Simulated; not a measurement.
# Is the response still linear at 0.5 V/Å? 1T-CoBrI monolayer

The dipole of a slab grows in proportion to a weak field along its normal. Does the weak-field slope carry to a strong field?

Set-up. Plane waves with PAW datasets (the program's set soft_2), PBEsol-D3(BJ); atoms held at their relaxed places, 18 Å of vacuum, dipole correction, cell area 11.47 Å², spin-polarised, 18×18 k-points, smearing 0.02585 eV. Without field the slab has no gap over 0.05 eV.

```tsv
run	field (V/Å)	dipole (e·Å)
run 1	−0.10	−0.07738
run 2	0.00	−0.04580
run 3	0.10	−0.01419
run 4	0.50	?
```

**Question.** What value belongs in the row marked “?”, and how far can the other rows tell?

A least-squares line through the 3 rows shown has slope 0.315950 and intercept −0.045790; no row lies more than 0.00001 e·Å off it. A perfect conductor with that slope would be 180.95 × 0.31595 / 11.47 = 4.98 Å thick. At 0.50 it gives 0.315950 × 0.50 + (−0.045790) = 0.11218 e·Å, beyond the rows fitted. Rounding and scatter of the rows alone allow about ±0.00005 e·Å there.

The run itself gives 0.11299 e·Å: a miss of +0.00081 e·Å. That is under 1 % of the induced dipole, so the response is still linear.

**Limits.** Ions are held, so this is the electronic response. Of the series that stay linear within 1 %, this collection keeps about one in seven, and it keeps all that bend. With a small gap or none the response hangs on mesh and smearing, which were not varied here. Spin-orbit coupling is left out, which changes the bands of elements this heavy.

Wall times in the study that this comes from, which may hold more runs than are used here (PBEsol-D3(BJ), spin-polarised, CoIBr, 3 atoms, cutoff 420 eV), all on 4 threads of Arm Neoverse V1, shared host:

| run | k-mesh | runs | wall time |
| --- | --- | --- | --- |
| cell relaxation | 12×12×1 | 1 | 91 s |
| SCF, bands and DOS | 18×18×1 | 2 | 34 to 36 s each |
| SCF and bands | 18×18×1 | 3 | 27 to 29 s each |

[Logs are printed without paths, hosts, clocks, repeated set-up lines and the standing remarks that a program may print on its own settings, such as how far it seeks lower states.]
